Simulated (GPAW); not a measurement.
# Polarising 2H-VSe2 monolayer with a field along the normal

The dipole of the cell at several fields, atoms fixed. What does the strongest field give, and what length does the slope stand for?

**Method.** GPAW 26.7.0, plane waves (400 eV), PAW setups, PBE, 12×12 mesh, a dipole layer in the vacuum; geometry relaxed without an applied field with GPAW. The cell's area is 9.68 Å², and e/ε0 = 180.95 V Å.

What came out, but for one run:

| field (V/Å) | dipole (e Å) |
| --- | --- |
| −0.2 | −0.0590 |
| −0.1 | −0.0295 |
| −0.05 | −0.0147 |
| 0.05 | 0.0147 |
| 0.1 | 0.0295 |
| 0.2 | 0.0590 |
| 0.3 | ? |

To predict: What is the dipole at 0.3 V/Å?

**Working.** A line through the 6 points has the slope α = 0.295 e Å per V/Å and the intercept p₀ = 0.0000 e Å (r.m.s. residual 2.8e−05). At 0.3 V/Å it gives p = 0.0000 + 0.295 × 0.3 = 0.0885 e Å; the run gives 0.0885 e Å, so the response stays linear to 0.0 % of the induced part. Dividing by ε0 and the area: α/(ε0 A) = 0.295 × 180.95 / 9.68 = 5.51 Å, against 3.20 Å between the outer nuclei.

**Limits.** This is the electronic response alone; ions that move would add to it in polar layers. Spin-polarised runs started from parallel moments; another order may lie lower.

Measured cost of this study's runs, whether or not they are used above (GPAW, PBE, spin-polarised, VSe2, 3 atoms, k-mesh 12×12), all on 1 thread of Arm Neoverse V1, shared host:

| run | cutoff | runs | wall time |
| --- | --- | --- | --- |
| relaxation | 600 eV | 1 | 11 min |
| whole script | 400 eV | 8 | 57 s to 3.8 min each |
